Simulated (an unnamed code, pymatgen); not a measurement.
## Li₄BCl: diffraction from a script

Wanted: positions, intensities and indices of the lines of Li4BCl. A made-up structure: cell and coordinates come from a PBE relaxation of a made-up starting structure.

Library: pymatgen 2026.9.24; kinematic powder X-ray diffraction, neutral independent atoms without anomalous dispersion, Lorentz-polarisation factor of an unpolarised beam without monochromator.

## Run 1: Cu Kα (mean) X-rays, λ = 1.54184 Å

Contents of POSCAR:

```
sample
1.0
    3.8357331900     0.0000000000     0.0000000000
   -1.9178665900     3.3218423800     0.0000000000
    0.0000000000     0.0000000000    22.1658737600
Cl B Li
3 3 12
Direct
0.66666667 0.33333333 0.83333333
0.33333333 0.66666667 0.16666667
0.00000000 0.00000000 0.50000000
0.00000000 0.00000000 0.00000000
0.66666667 0.33333333 0.33333333
0.33333333 0.66666667 0.66666667
0.66666667 0.33333333 0.69699000
0.66666667 0.33333333 0.96968000
0.33333333 0.66666667 0.77231000
0.00000000 0.00000000 0.89435000
0.33333333 0.66666667 0.03032000
0.33333333 0.66666667 0.30301000
0.00000000 0.00000000 0.10565000
0.66666667 0.33333333 0.22769000
0.00000000 0.00000000 0.36366000
0.00000000 0.00000000 0.63634000
0.66666667 0.33333333 0.43898000
0.33333333 0.66666667 0.56102000
```

Contents of run.py:

```python
from pymatgen.analysis.diffraction.xrd import XRDCalculator
from pymatgen.core import Structure

s = Structure.from_file("POSCAR")
print(s.composition.formula, "|", len(s), "sites | density %.3f g/cm^3" % s.density)
calc = XRDCalculator(wavelength="CuKa")
pat = calc.get_pattern(s, two_theta_range=(5, 90))
from math import pi
print("  2theta        Q        d        I  hkl")
for tt, d, i, hkls in zip(pat.x, pat.d_hkls, pat.y, pat.hkls):
    if i >= 2:
        print(f"{tt:8.3f} {2 * pi / d:8.4f} {d:8.4f} {i:8.2f}  " + " ".join("(" + " ".join(map(str, h["hkl"])) + ")x%d" % h["multiplicity"] for h in hkls))
```

```console
$ python run.py
```

```text
Li12 B3 Cl3 | 18 sites | density 1.306 g/cm^3
  2theta        Q        d        I  hkl
  11.978   0.8504   7.3886    59.69  (0 0 0 3)x2
  24.090   1.7008   3.6943    44.16  (0 0 0 6)x2
  27.144   1.9126   3.2852    35.34  (1 0 -1 1)x12
  28.042   1.9746   3.1820   100.00  (1 0 -1 2)x12
  31.397   2.2053   2.8491    22.51  (1 0 -1 4)x12
  33.716   2.3636   2.6583    31.15  (1 0 -1 5)x12
  36.482   2.5512   2.4629     2.73  (0 0 0 9)x2
  39.309   2.7413   2.2920    25.71  (1 0 -1 7)x12
  42.485   2.9530   2.1277    45.67  (1 0 -1 8)x12
  47.402   3.2761   1.9179    39.51  (2 -1 -1 0)x6
  49.075   3.3847   1.8563     9.06  (2 -1 -1 3)x12
  49.335   3.4015   1.8472     3.25  (0 0 0 12)x2
  49.431   3.4077   1.8438    17.30  (1 0 -1 10)x12
  53.861   3.6913   1.7022    19.52  (2 -1 -1 6)x12
  55.479   3.7936   1.6563     3.93  (2 0 -2 1)x12
  55.982   3.8252   1.6426    10.34  (2 0 -2 2)x12
  57.966   3.9492   1.5910     2.24  (2 0 -2 4)x12
  59.426   4.0397   1.5553     5.30  (2 0 -2 5)x12
  61.090   4.1421   1.5169     5.76  (1 0 -1 13)x12
  61.257   4.1523   1.5132     2.85  (2 -1 -1 9)x12
  62.892   4.2519   1.4777     2.94  (0 0 0 15)x2
  63.219   4.2718   1.4709     5.74  (2 0 -2 7)x12
  65.285   4.3962   1.4292     5.45  (1 0 -1 14)x12
  65.525   4.4106   1.4246    11.10  (2 0 -2 8)x12
  70.824   4.7227   1.3304     5.86  (2 -1 -1 12)x12
  70.901   4.7271   1.3292     5.32  (2 0 -2 10)x12
  74.160   4.9140   1.2786     4.16  (1 0 -1 16)x12
  75.904   5.0124   1.2535     2.94  (3 -1 -2 1)x24
  76.332   5.0364   1.2476     7.89  (3 -1 -2 2)x24
  79.310   5.2012   1.2080     4.35  (3 -1 -2 5)x24
  80.777   5.2811   1.1897     2.44  (2 0 -2 13)x12
  82.385   5.3677   1.1706     7.67  (2 -1 -1 15)x12
  82.679   5.3834   1.1671     5.11  (3 -1 -2 7)x24
  84.551   5.4827   1.1460     2.74  (2 0 -2 14)x12
  84.771   5.4942   1.1436    10.66  (3 -1 -2 8)x24
  88.250   5.6744   1.1073     6.00  (3 0 -3 0)x6
  89.768   5.7514   1.0925     6.05  (3 -1 -2 10)x24
```

It took 1.5 s on 4 threads of Arm Neoverse V2, on a shared host, peak memory 0.2 GiB.

37 lines are printed; the strongest is 012 at 28.04° (d = 3.182 Å).

**Reading.** The cell of run 1 is trigonal, R-3m. All indices obey -h+k+l=3n, so the lattice is rhombohedrally centred (R). The space group sets no further condition on zones or rows. Absences alone leave R3, R-3, R32, R3m and R-3m; intensities must choose among them. pymatgen writes hexagonal indices with four numbers and prints one member of each family of equal d, which need not be the member that the centring allows; its multiplicities count absent members too.

[Logs are printed without paths, hosts, clocks, repeated set-up lines and the standing remarks that a program may print on its own settings, such as how far it seeks lower states.]

[A formula made up here can match a known compound.]
